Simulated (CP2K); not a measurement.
# Core excitations of acrylic acid, part 2 of 2

Where do the core excitations of acrylic acid lie (C K edge), and which settings decide that?

CP2K 2026.2; core excitations of acrylic acid by linear-response TDDFT with core-valence separation.

So far. Step 2 (Relaxing the start structure): The optimisation converged. Bond lengths (Å): C1–C2 1.338, C2–C3 1.483, C3–O4 1.380, C3–O5 1.223, C–H 1.089, O–H 0.980.

## Step 4: GW2X correction, C K edge

Level of this step: core excitations by linear-response TDDFT with core-valence separation, all-electron GAPW, PBEh(45%), GW2X correction of the core level (CP2K).

Changed: GW2X switched on. The orbitals of the earlier run with this functional and basis are copied in, so most of the SCF is skipped.

File run.inp:

```
&GLOBAL
  PROJECT mol
  RUN_TYPE ENERGY
  PRINT_LEVEL LOW
  PREFERRED_DIAG_LIBRARY SCALAPACK
&END GLOBAL
&FORCE_EVAL
  &DFT
    BASIS_SET_FILE_NAME EMSL_BASIS_SETS
    POTENTIAL_FILE_NAME POTENTIAL
    AUTO_BASIS RI_XAS MEDIUM
    CHARGE 0
    &MGRID
      CUTOFF 300
      REL_CUTOFF 50
      NGRIDS 5
    &END MGRID
    &QS
      METHOD GAPW
    &END QS
    &POISSON
      PERIODIC NONE
      PSOLVER WAVELET
    &END POISSON
    &SCF
      SCF_GUESS RESTART
      EPS_SCF 1.0E-07
      MAX_SCF 60
    &END SCF
    &XC
      &XC_FUNCTIONAL
        &HYB_GGA_XC_PBEH
          _BETA 0.45
        &END HYB_GGA_XC_PBEH
      &END XC_FUNCTIONAL
      &HF
        FRACTION 0.45
        &MEMORY
          MAX_MEMORY 3600
        &END MEMORY
      &END HF
    &END XC
    &XAS_TDP
      &DONOR_STATES
        DEFINE_EXCITED BY_INDEX
        ATOM_LIST 1 2 3
        STATE_TYPES 1s 1s 1s
        N_SEARCH 5
        LOCALIZE
      &END DONOR_STATES
      TAMM_DANCOFF T
      N_EXCITED 30
      GRID C 150 200
      &KERNEL
        RI_REGION 3
        &XC_FUNCTIONAL
          &HYB_GGA_XC_PBEH
            _BETA 0.45
          &END HYB_GGA_XC_PBEH
        &END XC_FUNCTIONAL
        &EXACT_EXCHANGE
          FRACTION 0.45
        &END EXACT_EXCHANGE
      &END KERNEL
      &GW2X
      &END GW2X
    &END XAS_TDP
    &LOCALIZE
    &END LOCALIZE
  &END DFT
  &SUBSYS
    &CELL
      ABC 14 14 14
      PERIODIC NONE
    &END CELL
    &TOPOLOGY
      &CENTER_COORDINATES
      &END CENTER_COORDINATES
    &END TOPOLOGY
    &COORD
      C    -1.568679   -0.209317   -0.238532
      C    -0.465844    0.359558    0.262311
      C     0.883619   -0.153822   -0.074509
      O     1.861190    0.595978    0.546803
      O     1.143836   -1.106103   -0.797281
      H    -1.493175   -1.067479   -0.907001
      H    -2.560062    0.169531    0.006970
      H    -0.510884    1.218955    0.930957
      H     2.710000    0.192698    0.270281
    &END COORD
    &KIND C
      BASIS_SET aug-cc-pVDZ
      POTENTIAL ALL
    &END KIND
    &KIND O
      BASIS_SET aug-cc-pVDZ
      POTENTIAL ALL
    &END KIND
    &KIND H
      BASIS_SET aug-cc-pVDZ
      POTENTIAL ALL
    &END KIND
  &END SUBSYS
&END FORCE_EVAL
```

Launch:

```
OMP_NUM_THREADS=2 cp2k.psmp -i run.inp -o run.out
```

Numbers of over 12 decimals in the logs are rounded to 6 here.

What it wrote:

```text
 [... SCF ...]
 Total energy:                                              -266.915291
 [...]
  # Start of calculations for donor state of type 1s for atom   2 of kind C
    The following localized MO(s) have been associated with the donor state(s)
    based on the overlap with the components of a minimal STO basis:
                                             Spin   MO index     overlap(sum)
                                                1          5          0.98811
    The next best overlap for spin 1 is 0.00000 for MO with index    1
    Mulliken population analysis retricted to the associated MO(s) yields:
                                                  Spin  MO index     charge
                                                     1         5      0.988
    - GW2X correction for donor MO with spin  1 and MO index    5:
                             iteration                convergence (eV)
                                     1                       11.233262
                                     2                        1.750517
                                     3                        0.018017
                                     4                        0.000002
      Final GW2X shift for this donor MO (eV):   6.103959
    Calculations done:
    First singlet XAS excitation energy (eV):                286.865582
    Ionization potentials for XPS (GW2X):                    292.844573
  # Start of calculations for donor state of type 1s for atom   3 of kind C
    The following localized MO(s) have been associated with the donor state(s)
    based on the overlap with the components of a minimal STO basis:
                                             Spin   MO index     overlap(sum)
                                                1          3          0.99492
    The next best overlap for spin 1 is 0.00000 for MO with index    1
    Mulliken population analysis retricted to the associated MO(s) yields:
                                                  Spin  MO index     charge
                                                     1         3      0.995
    - GW2X correction for donor MO with spin  1 and MO index    3:
                             iteration                convergence (eV)
[...]
Final GW2X shift for this donor MO (eV):   6.762896
    Calculations done:
    First singlet XAS excitation energy (eV):                290.013637
    Ionization potentials for XPS (GW2X):                    296.788905
  # Computing the RI 3-center Exchange integrals for batch    2(/   2) of 1 atoms of kind: C
  # Start of calculations for donor state of type 1s for atom   1 of kind C
    The following localized MO(s) have been associated with the donor state(s)
    based on the overlap with the components of a minimal STO basis:
                                             Spin   MO index     overlap(sum)
                                                1          4          0.98907
    The next best overlap for spin 1 is 0.00000 for MO with index    1
    Mulliken population analysis retricted to the associated MO(s) yields:
                                                  Spin  MO index     charge
                                                     1         4      0.989
    - GW2X correction for donor MO with spin  1 and MO index    4:
                             iteration                convergence (eV)
[...]
3                        0.025166
                                     4                        0.000004
      Final GW2X shift for this donor MO (eV):   6.222556
    Calculations done:
    First singlet XAS excitation energy (eV):                286.437665
    Ionization potentials for XPS (GW2X):                    293.056664
  !===========================================================================!
  !     End of TDDFPT driven X-rays absorption spectroscopy calculations      !
  !===========================================================================!
 ENERGY| Total FORCE_EVAL ( QS ) energy [hartree]           -265.679349
```

Elapsed: 21 s, on 2 threads of Arm Neoverse V2, shared host; peak memory 1.8 GiB; 36 s of CPU time.

The closing ENERGY line (-265.679 Ha) differs from the SCF total energy (-266.915 Ha); it is printed after the GW2X step and isn't used here.

Against PBEh(45%) in aug-cc-pVDZ, the leading lines move by +6.23 eV (C1, to 286.44), +6.11 eV (C2, to 286.87) and +6.76 eV (C3, to 290.01).

| atom | GW2X shift (eV) | core ionisation energy (eV) | leading line (eV) | term value (eV) |
| --- | --- | --- | --- | --- |
| C1 | 6.22 | 293.06 | 286.44 | 6.62 |
| C2 | 6.10 | 292.84 | 286.87 | 5.97 |
| C3 | 6.76 | 296.79 | 290.01 | 6.78 |

## Step 5: Another functional, C K edge

Changed: functional from PBEh(45%) to PBE.

File run.inp:

```
&GLOBAL
  PROJECT mol
  RUN_TYPE ENERGY
  PRINT_LEVEL LOW
  PREFERRED_DIAG_LIBRARY SCALAPACK
&END GLOBAL
&FORCE_EVAL
  &DFT
    BASIS_SET_FILE_NAME EMSL_BASIS_SETS
    POTENTIAL_FILE_NAME POTENTIAL
    AUTO_BASIS RI_XAS MEDIUM
    CHARGE 0
    &MGRID
      CUTOFF 300
      REL_CUTOFF 50
      NGRIDS 5
    &END MGRID
    &QS
      METHOD GAPW
    &END QS
    &POISSON
      PERIODIC NONE
      PSOLVER WAVELET
    &END POISSON
    &SCF
      SCF_GUESS ATOMIC
      EPS_SCF 1.0E-07
      MAX_SCF 60
    &END SCF
    &XC
      &XC_FUNCTIONAL
        &PBE
        &END PBE
      &END XC_FUNCTIONAL
    &END XC
    &XAS_TDP
      &DONOR_STATES
        DEFINE_EXCITED BY_INDEX
        ATOM_LIST 1 2 3
        STATE_TYPES 1s 1s 1s
        N_SEARCH 5
        LOCALIZE
      &END DONOR_STATES
      TAMM_DANCOFF T
      N_EXCITED 30
      GRID C 150 200
      &KERNEL
        RI_REGION 3
        &XC_FUNCTIONAL
          &PBE
          &END PBE
        &END XC_FUNCTIONAL
      &END KERNEL
    &END XAS_TDP
    &LOCALIZE
    &END LOCALIZE
  &END DFT
  &SUBSYS
    &CELL
      ABC 14 14 14
      PERIODIC NONE
    &END CELL
    &TOPOLOGY
      &CENTER_COORDINATES
      &END CENTER_COORDINATES
    &END TOPOLOGY
    &COORD
      C    -1.568679   -0.209317   -0.238532
      C    -0.465844    0.359558    0.262311
      C     0.883619   -0.153822   -0.074509
      O     1.861190    0.595978    0.546803
      O     1.143836   -1.106103   -0.797281
      H    -1.493175   -1.067479   -0.907001
      H    -2.560062    0.169531    0.006970
      H    -0.510884    1.218955    0.930957
      H     2.710000    0.192698    0.270281
    &END COORD
    &KIND C
      BASIS_SET aug-cc-pVDZ
      POTENTIAL ALL
    &END KIND
    &KIND O
      BASIS_SET aug-cc-pVDZ
      POTENTIAL ALL
    &END KIND
    &KIND H
      BASIS_SET aug-cc-pVDZ
      POTENTIAL ALL
    &END KIND
  &END SUBSYS
&END FORCE_EVAL
```

What it wrote:

```text
 [... SCF ...]
 Total energy:                                              -266.903882
 [...]
  # Start of calculations for donor state of type 1s for atom   2 of kind C
    The following localized MO(s) have been associated with the donor state(s)
    based on the overlap with the components of a minimal STO basis:
                                             Spin   MO index     overlap(sum)
                                                1          4          0.98252
[...]
Mulliken population analysis retricted to the associated MO(s) yields:
                                                  Spin  MO index     charge
                                                     1         5      0.984
    Calculations done:
    First singlet XAS excitation energy (eV):                267.552292
  !===========================================================================!
  !     End of TDDFPT driven X-rays absorption spectroscopy calculations      !
  !===========================================================================!
 ENERGY| Total FORCE_EVAL ( QS ) energy [hartree]           -266.903882
```

Wall time 63 s (2 threads); peak memory 1.4 GiB; 100 s of CPU time.

Against PBEh(45%) in aug-cc-pVDZ, the leading lines move by -12.66 eV (C1, to 267.55), -13.27 eV (C2, to 267.49) and -12.93 eV (C3, to 270.32); the strength of C1's goes from 0.0543 to 0.0256. The next line of C1 over the strength cut lies 2.37 eV higher, against 4.55.

## Step 6: Another basis, C K edge

Changed: basis from aug-cc-pVDZ to pc-1.

File run.inp:

```
&GLOBAL
  PROJECT mol
  RUN_TYPE ENERGY
  PRINT_LEVEL LOW
  PREFERRED_DIAG_LIBRARY SCALAPACK
&END GLOBAL
&FORCE_EVAL
  &DFT
    BASIS_SET_FILE_NAME EMSL_BASIS_SETS
    POTENTIAL_FILE_NAME POTENTIAL
    AUTO_BASIS RI_XAS MEDIUM
    CHARGE 0
    &MGRID
      CUTOFF 300
      REL_CUTOFF 50
      NGRIDS 5
    &END MGRID
    &QS
      METHOD GAPW
    &END QS
    &POISSON
      PERIODIC NONE
      PSOLVER WAVELET
    &END POISSON
    &SCF
      SCF_GUESS ATOMIC
      EPS_SCF 1.0E-07
      MAX_SCF 60
    &END SCF
    &XC
      &XC_FUNCTIONAL
        &HYB_GGA_XC_PBEH
          _BETA 0.45
        &END HYB_GGA_XC_PBEH
      &END XC_FUNCTIONAL
      &HF
        FRACTION 0.45
        &MEMORY
          MAX_MEMORY 3600
        &END MEMORY
      &END HF
    &END XC
    &XAS_TDP
      &DONOR_STATES
        DEFINE_EXCITED BY_INDEX
        ATOM_LIST 1 2 3
        STATE_TYPES 1s 1s 1s
        N_SEARCH 5
        LOCALIZE
      &END DONOR_STATES
      TAMM_DANCOFF T
      N_EXCITED 30
      GRID C 150 200
      &KERNEL
        RI_REGION 3
        &XC_FUNCTIONAL
          &HYB_GGA_XC_PBEH
            _BETA 0.45
          &END HYB_GGA_XC_PBEH
        &END XC_FUNCTIONAL
        &EXACT_EXCHANGE
          FRACTION 0.45
        &END EXACT_EXCHANGE
      &END KERNEL
    &END XAS_TDP
    &LOCALIZE
    &END LOCALIZE
  &END DFT
  &SUBSYS
    &CELL
      ABC 14 14 14
      PERIODIC NONE
    &END CELL
    &TOPOLOGY
      &CENTER_COORDINATES
      &END CENTER_COORDINATES
    &END TOPOLOGY
    &COORD
      C    -1.568679   -0.209317   -0.238532
      C    -0.465844    0.359558    0.262311
      C     0.883619   -0.153822   -0.074509
      O     1.861190    0.595978    0.546803
      O     1.143836   -1.106103   -0.797281
      H    -1.493175   -1.067479   -0.907001
      H    -2.560062    0.169531    0.006970
      H    -0.510884    1.218955    0.930957
      H     2.710000    0.192698    0.270281
    &END COORD
    &KIND C
      BASIS_SET pc-1
      POTENTIAL ALL
    &END KIND
    &KIND O
      BASIS_SET pc-1
      POTENTIAL ALL
    &END KIND
    &KIND H
      BASIS_SET pc-1
      POTENTIAL ALL
    &END KIND
  &END SUBSYS
&END FORCE_EVAL
```

What it wrote:

```text
 [... SCF ...]
 Total energy:                                              -266.819417
 [...]
  # Start of calculations for donor state of type 1s for atom   2 of kind C
    The following localized MO(s) have been associated with the donor state(s)
    based on the overlap with the components of a minimal STO basis:
                                             Spin   MO index     overlap(sum)
                                                1          5          0.99757
[...]
Mulliken population analysis retricted to the associated MO(s) yields:
                                                  Spin  MO index     charge
                                                     1         4      0.999
    Calculations done:
    First singlet XAS excitation energy (eV):                279.885200
  !===========================================================================!
  !     End of TDDFPT driven X-rays absorption spectroscopy calculations      !
  !===========================================================================!
 ENERGY| Total FORCE_EVAL ( QS ) energy [hartree]           -266.819417
```

Run time: 40 s. Hardware: 2 threads; peak memory 1.5 GiB.

Against PBEh(45%) in aug-cc-pVDZ, the leading lines move by -0.33 eV (C1, to 279.88), -0.35 eV (C2, to 280.41) and -0.25 eV (C3, to 283.00); the strength of C1's goes from 0.0543 to 0.0577. The next line of C1 over the strength cut lies 5.34 eV higher, against 4.55.

| atom | energy (eV) | states | strength, one atom |
| --- | --- | --- | --- |
| C1 (bonded to C and 2 H) | 279.88 | 1 | 0.0577 |
|  | 285.22 | 1 | 0.0201 |
|  | 285.89 | 1 | 0.0260 |
|  | 286.53 | 1 | 0.0023 |
| C2 (bonded to 2 C and H) | 280.41 | 1 | 0.0390 |
|  | 284.73 | 1 | 0.0231 |
|  | 285.11 | 1 | 0.0241 |
|  | 286.46 | 1 | 0.0086 |
| C3 (bonded to C and 2 O) | 283.00 | 1 | 0.0714 |
|  | 287.82 | 1 | 0.0207 |
|  | 288.92 | 1 | 0.0090 |
|  | 289.82 | 1 | 0.0087 |

## Step 7: A changed run, C K edge

In this try the input is made faulty on purpose, to show what that does.

File run.inp:

```
&GLOBAL
  PROJECT mol
  RUN_TYPE ENERGY
  PRINT_LEVEL LOW
  PREFERRED_DIAG_LIBRARY SCALAPACK
&END GLOBAL
&FORCE_EVAL
  &DFT
    BASIS_SET_FILE_NAME EMSL_BASIS_SETS
    POTENTIAL_FILE_NAME POTENTIAL
    AUTO_BASIS RI_XAS MEDIUM
    CHARGE 0
    &MGRID
      CUTOFF 60
      REL_CUTOFF 50
      NGRIDS 5
    &END MGRID
    &QS
      METHOD GAPW
    &END QS
    &POISSON
      PERIODIC NONE
      PSOLVER WAVELET
    &END POISSON
    &SCF
      SCF_GUESS ATOMIC
      EPS_SCF 1.0E-07
      MAX_SCF 60
    &END SCF
    &XC
      &XC_FUNCTIONAL
        &HYB_GGA_XC_PBEH
          _BETA 0.45
        &END HYB_GGA_XC_PBEH
      &END XC_FUNCTIONAL
      &HF
        FRACTION 0.45
        &MEMORY
          MAX_MEMORY 3600
        &END MEMORY
      &END HF
    &END XC
    &XAS_TDP
      &DONOR_STATES
        DEFINE_EXCITED BY_INDEX
        ATOM_LIST 1 2 3
        STATE_TYPES 1s 1s 1s
        N_SEARCH 5
        LOCALIZE
      &END DONOR_STATES
      TAMM_DANCOFF T
      N_EXCITED 30
      GRID C 150 200
      &KERNEL
        RI_REGION 3
        &XC_FUNCTIONAL
          &HYB_GGA_XC_PBEH
            _BETA 0.45
          &END HYB_GGA_XC_PBEH
        &END XC_FUNCTIONAL
        &EXACT_EXCHANGE
          FRACTION 0.45
        &END EXACT_EXCHANGE
      &END KERNEL
    &END XAS_TDP
    &LOCALIZE
    &END LOCALIZE
  &END DFT
  &SUBSYS
    &CELL
      ABC 14 14 14
      PERIODIC NONE
    &END CELL
    &TOPOLOGY
      &CENTER_COORDINATES
      &END CENTER_COORDINATES
    &END TOPOLOGY
    &COORD
      C    -1.568679   -0.209317   -0.238532
      C    -0.465844    0.359558    0.262311
      C     0.883619   -0.153822   -0.074509
      O     1.861190    0.595978    0.546803
      O     1.143836   -1.106103   -0.797281
      H    -1.493175   -1.067479   -0.907001
      H    -2.560062    0.169531    0.006970
      H    -0.510884    1.218955    0.930957
      H     2.710000    0.192698    0.270281
    &END COORD
    &KIND C
      BASIS_SET aug-cc-pVDZ
      POTENTIAL ALL
    &END KIND
    &KIND O
      BASIS_SET aug-cc-pVDZ
      POTENTIAL ALL
    &END KIND
    &KIND H
      BASIS_SET aug-cc-pVDZ
      POTENTIAL ALL
    &END KIND
  &END SUBSYS
&END FORCE_EVAL
```

What it wrote:

```text
 [... SCF ...]
 Total energy:                                              -266.887301
 [...]
  # Start of calculations for donor state of type 1s for atom   2 of kind C
    The following localized MO(s) have been associated with the donor state(s)
    based on the overlap with the components of a minimal STO basis:
                                             Spin   MO index     overlap(sum)
                                                1          4          0.98601
[...]
Mulliken population analysis retricted to the associated MO(s) yields:
                                                  Spin  MO index     charge
                                                     1         5      0.997
    Calculations done:
    First singlet XAS excitation energy (eV):                274.924730
  !===========================================================================!
  !     End of TDDFPT driven X-rays absorption spectroscopy calculations      !
  !===========================================================================!
 ENERGY| Total FORCE_EVAL ( QS ) energy [hartree]           -266.887301
```

Run time: 27 s. Hardware: 2 threads; peak memory 0.94 GiB.

The input has a fault: the plane-wave cutoff is far too low. Against PBEh(45%) in aug-cc-pVDZ, the leading lines move by -5.28 eV (C1, to 274.93), -2.76 eV (C2, to 278.00) and +1.36 eV (C3, to 284.61). The next line of C1 over the strength cut lies 4.34 eV higher, against 4.55.

| atom | energy (eV) | states | strength, one atom |
| --- | --- | --- | --- |
| C1 (bonded to C and 2 H) | 274.93 | 1 | 0.0539 |
|  | 279.27 | 1 | 0.0079 |
|  | 279.93 | 1 | 0.0178 |
|  | 280.94 | 1 | 0.0076 |
| C2 (bonded to 2 C and H) | 278.00 | 1 | 0.0361 |
|  | 281.81 | 1 | 0.0106 |
|  | 282.02 | 1 | 0.0213 |
|  | 282.48 | 1 | 0.0059 |
| C3 (bonded to C and 2 O) | 284.61 | 1 | 0.0656 |
|  | 289.23 | 1 | 0.0050 |
|  | 289.31 | 1 | 0.0163 |
|  | 290.03 | 1 | 0.0022 |

## Step 8: The C K edge level by level

| level | exact exchange (%) | C1 (eV) | C2 (eV) | C3 (eV) |
| --- | --- | --- | --- | --- |
| PBE | 0 | 267.55 | 267.49 | 270.32 |
| PBEh(45%) | 45 | 280.21 | 280.76 | 283.25 |
| PBEh(45%) + GW2X | 45 | 286.44 | 286.87 | 290.01 |

Leading lines.

## Step 9: Outcome

```json
{"C 1s ionisation energy, PBEh(45%) + GW2X": "C1 293.06, C2 292.84 and C3 296.79 eV", "C K edge, leading lines, PBEh(45%) + GW2X": "C1 286.44 eV, C2 286.87 eV and C3 290.01 eV"}
```

What this shows: At the C K edge the leading line of C1 moves from 267.6 eV (PBE) to 280.2 eV (PBEh(45%)); with GW2X it lies at 286.4 eV (PBEh(45%)). At PBEh(45%) + GW2X the leading lines run from C1 (bonded to C and 2 H) to C3 (bonded to C and 2 O) over 3.57 eV. Lines are vertical, at one geometry, with no vibrational structure. GW2X ionisation energies and lines can be off by 1 to 2 eV either way, and a good line position may hide errors that cancel. These values hold no scalar relativity, about 0.1 eV for C 1s. Rydberg lines, and the discretised continuum above threshold, depend on the basis and the box.

[Banner, clock and machine lines of the logs are left out without a mark of their own.]

[Logs are printed without paths, hosts, clocks, repeated set-up lines and the standing remarks that a program may print on its own settings, such as how far it seeks lower states.]

[Hosts, paths, dates, database ids (printed as entryN), source tags and the programs' standing remarks are cut or masked in the printed files.]
